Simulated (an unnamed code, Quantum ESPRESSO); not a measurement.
## OsRu in the Bh ordering: electron–phonon coupling with Quantum ESPRESSO

Aim: mode couplings and λ of OsRu in the Bh ordering by double-delta sums in Quantum ESPRESSO. The first relaxation steps of the session are not shown, so no cell shown is the starting entry, unless a step says so.

Method: DFT PBEsol, scalar-relativistic, plane waves, PAW, in the first sound run; inputs show where later runs differ, in the unnamed code and Quantum ESPRESSO 7.5.

The structure was built from a prototype and need not be the compound's stable phase.

## 1. The cell after earlier relaxation steps

It takes space group P-6m2 (No. 187, hexagonal). Conventional cell: a = 2.709 Å, b = 2.709 Å, c = 4.283 Å, α = 90.00°, β = 90.00°, γ = 120.00°. Nearest to Os lie 6 Ru at 2.65 Å and 6 Os at 2.71 Å. Nearest to Ru lie 6 Os at 2.65 Å and 6 Ru at 2.71 Å. Farther neighbours are not listed.

## 2. Tight relaxation

Phonons are second derivatives about the minimum, so the remaining forces must be small: the thresholds are tightened. Earlier relaxation steps are not shown.

File input.yaml:

```yaml
crystal:
  lattice:
    - [2.7085443475, 2.9053e-06, 0.0]
    - [-1.3542746898, 2.3456667595, 0.0]
    - [0.0, 0.0, 4.2825957219]
  atoms:
    - { symbol: Os, position: [0.3333333333, 0.6666666667, 0.25] }
    - { symbol: Ru, position: [0.6666666667, 0.3333333333, 0.75] }
kpoints:
  mp_grid: { grid: [12, 12, 8] }
hamiltonian:
  xc: pbesol
scf:
  occupations: { method: methfessel_paxton, width: 0.2 }
output:
  forces: true
  stress: true
  eigenvalues: true
relax:
  adjacent_minimum: "off"
  f_tol: 0.001
  max_steps: 60
  cell: { stress_tol: 0.01 }
```

The run is started by

```bash
dft run input.yaml --threads 4 --pin off --max-ram 8192MiB --backend cpu --events-out ev --progress --plain --runs-dir out
```

Numbers of over 12 decimals in the logs are rounded to 6 here.

Output:

```text
[the first part of the log is left out]
  E_xc         = -455.280769
  E_vxc        = -523.215720  (∫ρ·V_xc dr)
  E_paw        = -12279.254661  (= ΣΔE_a)
  E_vpaw       = -434.232624  (= ΣTr[D̂ρ^β])
  E_aug_tail   = -0.000277  (compensation charges beyond the density's cutoff)
  E_ewald      = -4459.260306
  E_core_change = 0.501229  (= ΣΔE_core)
  E_smearing   = 0.001014  (= −TS)
  E_closure    = -0.000000  (closes the sum)
  Σ components = -17067.592827   (vs F -17067.592827, Δ=0.00e0)
--- Forces (eV/Å), atoms counted from 1 ---
  atom   1  Os     0.00000000     0.00000000     0.00000000
  atom   2  Ru     0.00000000    -0.00000000     0.00000000
  max |Σ_I F_I| component: 1.85e-17 eV/Å
--- Stress (GPa, compression-positive) ---
        0.000158       0.000000       0.000000
        0.000000       0.000158       0.000000
        0.000000       0.000000      -0.000204
  P = ⅓ Tr σ = 0.0000 GPa (0.000 kbar)
--- Band table (eV; the first three rows and the last of 95) ---
  k-point 0: bands = ["-61.4610", "-48.0565", "-21.0374", "-20.4597", "-20.4597", "-18.0047", "-17.6436", "-17.6436", "15.1236", "18.0718", "22.1183", "22.1183", "22.3506", "22.9127", "22.9127", "23.4997", "23.4997", "25.6323", "26.5271", "26.5271"]
  k-point 1: bands = ["-61.4610", "-48.0567", "-21.0215", "-20.4593", "-20.4593", "-18.0259", "-17.6441", "-17.6441", "15.2901", "18.1383", "22.0078", "22.0078", "22.2493", "22.7975", "22.7975", "23.7662", "23.7662", "25.0385", "26.5449", "26.5449"]
  k-point 2: bands = ["-61.4609", "-48.0572", "-20.9819", "-20.4584", "-20.4584", "-18.0779", "-17.6453", "-17.6453", "15.7426", "18.3129", "21.8521", "21.8521", "21.9948", "22.5212", "22.5212", "23.7476", "24.3632", "24.3632", "26.5167", "26.5167"]
  k-point 94: bands = ["-61.3864", "-47.9376", "-21.0737", "-21.0302", "-20.8368", "-18.1651", "-18.1159", "-17.9744", "19.6237", "19.6780", "20.3561", "20.4007", "21.7105", "22.0597", "23.6506", "23.7559", "26.3148", "26.6616", "33.0643", "33.9618"]
--- Relaxed structure (3 steps of the walk, 2 accepted, 1 SCFs on fresh bases) ---
  F+E_penalty+E_count = -17067.59282717 eV   max|allowed force component| = 2.776e-17 eV/Å   (the final SCF, on the basis selected at the relaxed cell)
  cell:  # Å, volume = 27.2071 Å³
    - [2.708482, 2.9052253270401886e-6, 0.0]
    - [-1.354244, 2.345613, 0.0]
    - [0.0, 0.0, 4.282519]
  atoms:
    - { symbol: Os, position: [0.333333, 0.666667, 0.250000] }
    - { symbol: Ru, position: [0.666667, 0.333333, 0.75] }
```

Run time: 3.9 s. Hardware: 4 threads of Arm Neoverse V2, shared host; peak memory 0.39 GiB; 14 s of CPU time.

Little changed from the start: no atom moved by 0.005 Å and no cell edge by 0.1 %.

This step gave:

```
pressure          : 3.70e-5 GPa
volume per atom   : 13.60 Å³
metallic on mesh  : yes
gap on the k-mesh : 0 eV
```

The largest force is now zero by symmetry and the largest stress component 2.0e-4 GPa.

## 3. Second program, ground state

ph.x needs a tightly converged ground state on the same k mesh; the cell is that of the step before.

This step: DFT PBEsol, scalar-relativistic, plane waves, GBRV ultrasoft pseudopotentials (Quantum ESPRESSO 7.5).

File pw.in:

```
&CONTROL
  calculation = 'scf'
  prefix      = 'x'
  outdir      = './tmp'
  pseudo_dir  = './pseudo'
  tprnfor     = .true.
  tstress     = .true.
/
&SYSTEM
  ibrav       = 0
  nat         = 2
  ntyp        = 2
  ecutwfc     = 45.0
  ecutrho     = 360.0
  occupations = 'smearing'
  smearing    = 'gaussian'
  degauss     = 0.01469973
  nbnd        = 26
/
&ELECTRONS
  conv_thr    = 1.0d-11
  mixing_beta = 0.5
/
ATOMIC_SPECIES
 Os    190.2300  Os.upf
 Ru    101.0700  Ru.upf
CELL_PARAMETERS angstrom
     2.708482055    0.000002905    0.000000000
    -1.354243543    2.345612812    0.000000000
     0.000000000    0.000000000    4.282519396
ATOMIC_POSITIONS crystal
 Os     0.333333333   0.666666667   0.250000000
 Ru     0.666666667   0.333333333   0.750000000
K_POINTS automatic
 8 8 6 0 0 0
```

The run is started by

```bash
OMP_NUM_THREADS=1 mpirun -n 4 pw.x -nk 4 -in pw.in > pw.x.log
```

Output:

```text
Program PWSCF v.7.5

     This program is part of the open-source Quantum ESPRESSO suite
     for quantum simulation of materials; please cite
         "P. Giannozzi et al., J. Phys.:Condens. Matter 21 395502 (2009);
         "P. Giannozzi et al., J. Phys.:Condens. Matter 29 465901 (2017);
         "P. Giannozzi et al., J. Chem. Phys. 152 154105 (2020);
     in publications or presentations arising from this work. More details at

     Message from routine setup:
     using ibrav=0 with symmetry is DISCOURAGED, use correct ibrav instead

     G-vector sticks info
     --------------------
     sticks:   dense  smooth     PW     G-vecs:    dense   smooth      PW
     Sum         649     313    109                21145     7415    1387

     Using Slab Decomposition

     bravais-lattice index     =            0
     lattice parameter (alat)  =       5.1183  a.u.
     unit-cell volume          =     183.6025 (a.u.)^3
     number of atoms/cell      =            2
     number of atomic types    =            2
     number of electrons       =        32.00
     number of Kohn-Sham states=           26
     kinetic-energy cutoff     =      45.0000  Ry
     charge density cutoff     =     360.0000  Ry
     scf convergence threshold =      1.0E-11
     mixing beta               =       0.5000
     number of iterations used =            8  plain     mixing
     Exchange-correlation= SLA  PW   PSX  PSC
                           (   1   4  10   8   0   0   0)

     celldm(1)=   5.118289  celldm(2)=   0.000000  celldm(3)=   0.000000
     celldm(4)=   0.000000  celldm(5)=   0.000000  celldm(6)=   0.000000

     crystal axes: (cart. coord. in units of alat)
               a(1) = (   1.000000   0.000001   0.000000 )
               a(2) = (  -0.500001   0.866025   0.000000 )
               a(3) = (   0.000000   0.000000   1.581151 )

     reciprocal axes: (cart. coord. in units 2 pi/alat)
               b(1) = (  0.999999  0.577351 -0.000000 )
               b(2) = ( -0.000001  1.154701  0.000000 )
               b(3) = (  0.000000 -0.000000  0.632451 )

     PseudoPot. # 1 for Os read from file:
     ./pseudo/Os.upf
     Pseudo is Ultrasoft + core correction, Zval = 16.0
     Using radial grid of  983 points,  8 beta functions with:
                l(1) =   0
                l(2) =   0
                l(3) =   1
                l(4) =   1
                l(5) =   2
                l(6) =   2
                l(7) =   3
                l(8) =   3
     Q(r) pseudized with  8 coefficients,  rinner =    1.150   1.150   1.150
                                                       1.150   1.150   1.150
                                                       1.150

     PseudoPot. # 2 for Ru read from file:
     ./pseudo/Ru.upf
     Pseudo is Ultrasoft + core correction, Zval = 16.0
     Using radial grid of  967 points,  6 beta functions with:
                l(1) =   0
                l(2) =   0
                l(3) =   1
                l(4) =   1
                l(5) =   2
                l(6) =   2
     Q(r) pseudized with  8 coefficients,  rinner =    1.300   1.300   1.300
                                                       1.300   1.300

     atomic species   valence    mass     pseudopotential
     Os               16.00   190.23000     Os( 1.00)
     Ru               16.00   101.07000     Ru( 1.00)

      6 Sym. Ops. (no inversion) found ( 3 have fractional translation)

   Cartesian axes

     site n.     atom                  positions (alat units)
         1        Os     tau(   1) = (  -0.0000006   0.5773503   0.3952878  )
         2        Ru     tau(   2) = (   0.4999997   0.2886757   1.1858633  )

     number of k points=    48  Gaussian smearing, width (Ry)=  0.0147
                       cart. coord. in units 2pi/alat
        k(    1) = (   0.0000000   0.0000000   0.0000000), wk =   0.0052083
        k(    2) = (   0.0000000   0.0000000   0.1054084), wk =   0.0104167
        k(    3) = (   0.0000000   0.0000000   0.2108169), wk =   0.0104167
        k(    4) = (   0.0000000   0.0000000  -0.3162253), wk =   0.0052083
        k(    5) = (  -0.0000002   0.1443376   0.0000000), wk =   0.0312500
        k(    6) = (  -0.0000002   0.1443376   0.1054084), wk =   0.0625000
        k(    7) = (  -0.0000002   0.1443376   0.2108169), wk =   0.0625000
        k(    8) = (  -0.0000002   0.1443376  -0.3162253), wk =   0.0312500
        k(    9) = (  -0.0000003   0.2886751   0.0000000), wk =   0.0312500
        k(   10) = (  -0.0000003   0.2886751   0.1054084), wk =   0.0625000
        k(   11) = (  -0.0000003   0.2886751   0.2108169), wk =   0.0625000
        k(   12) = (  -0.0000003   0.2886751  -0.3162253), wk =   0.0312500
        k(   13) = (  -0.0000005   0.4330127   0.0000000), wk =   0.0312500
        k(   14) = (  -0.0000005   0.4330127   0.1054084), wk =   0.0625000
        k(   15) = (  -0.0000005   0.4330127   0.2108169), wk =   0.0625000
        k(   16) = (  -0.0000005   0.4330127  -0.3162253), wk =   0.0312500
[...]
k(   41) = (   0.2499995   0.4330130   0.0000000), wk =   0.0312500
        k(   42) = (   0.2499995   0.4330130   0.1054084), wk =   0.0625000
        k(   43) = (   0.2499995   0.4330130   0.2108169), wk =   0.0625000
        k(   44) = (   0.2499995   0.4330130  -0.3162253), wk =   0.0312500
        k(   45) = (   0.2499994   0.5773505   0.0000000), wk =   0.0312500
        k(   46) = (   0.2499994   0.5773505   0.1054084), wk =   0.0625000
        k(   47) = (   0.2499994   0.5773505   0.2108169), wk =   0.0625000
        k(   48) = (   0.2499994   0.5773505  -0.3162253), wk =   0.0312500

     Dense  grid:    21145 G-vectors     FFT dimensions: (  32,  32,  50)

     Smooth grid:     7415 G-vectors     FFT dimensions: (  24,  24,  36)

     Initial potential from superposition of free atoms

     starting charge      30.5000, renormalised to      32.0000

     negative rho (up, down):  2.043E-01 0.000E+00
     Starting wfcs are   26 randomized atomic wfcs

     Self-consistent Calculation

     iteration #  1     ecut=    45.00 Ry     beta= 0.50
     Davidson diagonalization with overlap
     ethr =  1.00E-02,  avg # of iterations =  4.7

     negative rho (up, down):  2.039E-01 0.000E+00

     total energy              =    -392.56291454 Ry
     estimated scf accuracy    <       1.17660365 Ry

     iteration #  2     ecut=    45.00 Ry     beta= 0.50
     Davidson diagonalization with overlap
     ethr =  3.68E-03,  avg # of iterations =  2.1

     negative rho (up, down):  2.050E-01 0.000E+00

[...]
ethr =  2.76E-13,  avg # of iterations =  3.5

     negative rho (up, down):  2.002E-01 0.000E+00

     End of self-consistent calculation

          k = 0.0000 0.0000 0.0000 (   965 PWs)   bands (ev):

   -61.2537 -47.7813 -20.7800 -20.1819 -20.1819 -17.7261 -17.3629 -17.3629
    15.4435  18.3883  22.4465  22.4465  22.6635  23.2340  23.2340  23.8085
    23.8085  25.9349  26.8371  26.8371  35.1955  39.2841  41.8166  42.8653
    47.6459  47.6614

          k = 0.0000 0.0000 0.1054 (   941 PWs)   bands (ev):

   -61.2536 -47.7817 -20.7529 -20.1812 -20.1812 -17.7618 -17.3637 -17.3637
    15.7352  18.5026  22.2765  22.2765  22.4887  23.0370  23.0370  24.2539
    24.2539  24.9476  26.8592  26.8592  36.5543  38.7661  41.8166  43.1988
    45.6521  45.6521

          k = 0.0000 0.0000 0.2108 (   953 PWs)   bands (ev):

   -61.2535 -47.7824 -20.6969 -20.1800 -20.1800 -17.8351 -17.3654 -17.3654
    16.4483  18.7627  22.1215  22.1338  22.1338  22.6321  22.6321  23.1721
    25.1324  25.1324  26.7168  26.7168  38.4642  39.3100  40.5843  44.6898
    44.8762  44.8762

          k = 0.0000 0.0000-0.3162 (   954 PWs)   bands (ev):

   -61.2535 -47.7827 -20.6679 -20.1793 -20.1793 -17.8728 -17.3663 -17.3663
    16.9183  18.9120  22.0390  22.1502  22.1777  22.1777  22.3617  22.3617
    25.7995  25.7995  26.3638  26.3638  38.7871  39.1218  42.7580  43.4243
    45.3503  45.3516

          k =-0.0000 0.1443 0.0000 (   941 PWs)   bands (ev):

   -61.2441 -47.7661 -20.7494 -20.3053 -20.2116 -17.7281 -17.4748 -17.3881
    16.0688  18.8395  21.6722  22.9185  22.9685  22.9776  23.3675  23.4424
    23.7095  24.2397  27.0669  29.5539  35.1021  40.4216  42.4713  43.6555
    44.6698  45.3858

          k =-0.0000 0.1443 0.1054 (   946 PWs)   bands (ev):

   -61.2440 -47.7664 -20.7271 -20.3061 -20.2109 -17.7581 -17.4732 -17.3892
[...]
44.5031  45.0181

          k =-0.0000 0.1443 0.2108 (   952 PWs)   bands (ev):

[...]
44.8725  45.4302

          k =-0.0000 0.1443-0.3162 (   946 PWs)   bands (ev):

[...]
44.6073  45.4168

          k =-0.0000 0.2887 0.0000 (   949 PWs)   bands (ev):

[...]
44.5259  44.6235

          k =-0.0000 0.2887 0.1054 (   949 PWs)   bands (ev):

[...]
43.4152  45.5792

          k =-0.0000 0.2887 0.2108 (   936 PWs)   bands (ev):

[...]
43.8596  44.7606

          k =-0.0000 0.2887-0.3162 (   920 PWs)   bands (ev):

[...]
45.4300  45.6341

          k =-0.0000 0.4330 0.0000 (   932 PWs)   bands (ev):

[...]
42.2184  44.6594

          k =-0.0000 0.4330 0.1054 (   932 PWs)   bands (ev):

[...]
42.1109  45.0656

          k =-0.0000 0.4330 0.2108 (   934 PWs)   bands (ev):

[...]
42.7046  45.0935

          k =-0.0000 0.4330-0.3162 (   926 PWs)   bands (ev):

[...]
k = 0.0000-0.5774 0.0000 (   908 PWs)   bands (ev):

[...]
k = 0.0000-0.5774 0.1054 (   924 PWs)   bands (ev):

[...]
k = 0.0000-0.5774 0.2108 (   928 PWs)   bands (ev):

[...]
k = 0.0000-0.5774-0.3162 (   924 PWs)   bands (ev):

[...]
k = 0.1250 0.2165 0.0000 (   941 PWs)   bands (ev):

[...]
k = 0.1250 0.2165 0.1054 (   942 PWs)   bands (ev):

[...]
k = 0.1250 0.2165 0.2108 (   940 PWs)   bands (ev):

[...]
k = 0.1250 0.2165-0.3162 (   936 PWs)   bands (ev):

[...]
k = 0.1250 0.3608 0.0000 (   940 PWs)   bands (ev):

[...]
k = 0.1250 0.3608 0.1054 (   941 PWs)   bands (ev):

[...]
k = 0.1250 0.3608 0.2108 (   935 PWs)   bands (ev):

[...]
k = 0.1250 0.3608-0.3162 (   940 PWs)   bands (ev):

[...]
k = 0.1250 0.5052 0.0000 (   936 PWs)   bands (ev):

[...]
k = 0.1250 0.5052 0.1054 (   931 PWs)   bands (ev):

[...]
k = 0.1250 0.5052 0.2108 (   928 PWs)   bands (ev):

[...]
k = 0.1250 0.5052-0.3162 (   932 PWs)   bands (ev):

[...]
k = 0.1250-0.5052 0.0000 (   936 PWs)   bands (ev):

[...]
k = 0.1250-0.5052 0.1054 (   931 PWs)   bands (ev):

[...]
k = 0.1250-0.5052 0.2108 (   928 PWs)   bands (ev):

[...]
k = 0.1250-0.5052-0.3162 (   932 PWs)   bands (ev):

[...]
k = 0.1250-0.3608 0.0000 (   940 PWs)   bands (ev):

[...]
k = 0.1250-0.3608 0.1054 (   941 PWs)   bands (ev):

[...]
k = 0.1250-0.3608 0.2108 (   935 PWs)   bands (ev):

[...]
k = 0.1250-0.3608-0.3162 (   940 PWs)   bands (ev):

[...]
k = 0.2500 0.4330 0.0000 (   935 PWs)   bands (ev):

[...]
42.0730  43.4789

          k = 0.2500 0.4330 0.1054 (   934 PWs)   bands (ev):

[...]
41.4081  44.3393

          k = 0.2500 0.4330 0.2108 (   932 PWs)   bands (ev):

[...]
41.6563  44.4310

          k = 0.2500 0.4330-0.3162 (   938 PWs)   bands (ev):

[...]
42.8801  43.1674

          k = 0.2500 0.5774 0.0000 (   934 PWs)   bands (ev):

[...]
40.9388  42.4457

          k = 0.2500 0.5774 0.1054 (   935 PWs)   bands (ev):

[...]
19.2206  20.0859  20.2996  20.9700  21.9746  22.6103  23.9325  26.3220
    26.4503  27.1019  31.1112  32.0579  34.3324  37.2842  38.2341  40.6213
    42.1682  42.3809

          k = 0.2500 0.5774 0.2108 (   930 PWs)   bands (ev):

   -61.1811 -47.6656 -20.8687 -20.6431 -20.5734 -17.9470 -17.7611 -17.7092
    19.3281  20.1410  20.5456  20.7058  21.9542  22.6746  23.9769  24.9847
    26.5708  27.1995  31.7710  32.6700  35.2188  36.3125  37.2217  39.5126
    43.2805  43.9149

          k = 0.2500 0.5774-0.3162 (   934 PWs)   bands (ev):

   -61.1811 -47.6656 -20.8743 -20.6439 -20.5834 -17.9410 -17.7569 -17.6981
    19.5633  19.6614  20.8025  20.9758  22.1022  22.3488  24.1538  24.2380
    26.7189  27.1172  32.3862  33.0108  34.4819  36.5955  37.8077  38.1995
    44.0551  44.3127

     the Fermi energy is    25.2384 ev

!    total energy              =    -392.82152316 Ry
     estimated scf accuracy    <          3.3E-12 Ry
     smearing contrib. (-TS)   =      -0.00193965 Ry
     internal energy E=F+TS    =    -392.81958351 Ry

     The total energy is F=E-TS. E is the sum of the following terms:
     one-electron contribution =     -51.63498578 Ry
     hartree contribution      =      49.64898745 Ry
     xc contribution           =     -63.08399791 Ry
     ewald contribution        =    -327.74958728 Ry

     convergence has been achieved in  12 iterations

     negative rho (up, down):  2.002E-01 0.000E+00

     Forces acting on atoms (cartesian axes, Ry/au):

     atom    1 type  1   force =     0.00000000    0.00000000    0.00000000
     atom    2 type  2   force =     0.00000000    0.00000000    0.00000000

     Total force =     0.000000     Total SCF correction =     0.000000

     Computing stress (Cartesian axis) and pressure

     negative rho (up, down):  2.002E-01 0.000E+00
          total   stress  (Ry/bohr**3)                   (kbar)     P=       -3.88
  -0.00006893   0.00000000   0.00000000          -10.14        0.00        0.00
   0.00000000  -0.00006893   0.00000000            0.00      -10.14        0.00
  -0.00000000   0.00000000   0.00005876           -0.00        0.00        8.64

     Writing all to output data dir ./tmp/x.save/ :
     XML data file, charge density, pseudopotentials, collected wavefunctions

   JOB DONE.
```

Numbers from this step:

```
pressure : -0.3880 GPa
```

With these potentials, mesh and smearing the cell is at -0.39 GPa.

(Part 1 of 6 ends here.)

[Logs are printed without paths, hosts, clocks, repeated set-up lines and the standing remarks that a program may print on its own settings, such as how far it seeks lower states.]

[Hosts, paths, dates, database ids (printed as entryN), source tags and the programs' standing remarks are cut or masked in the printed files.]
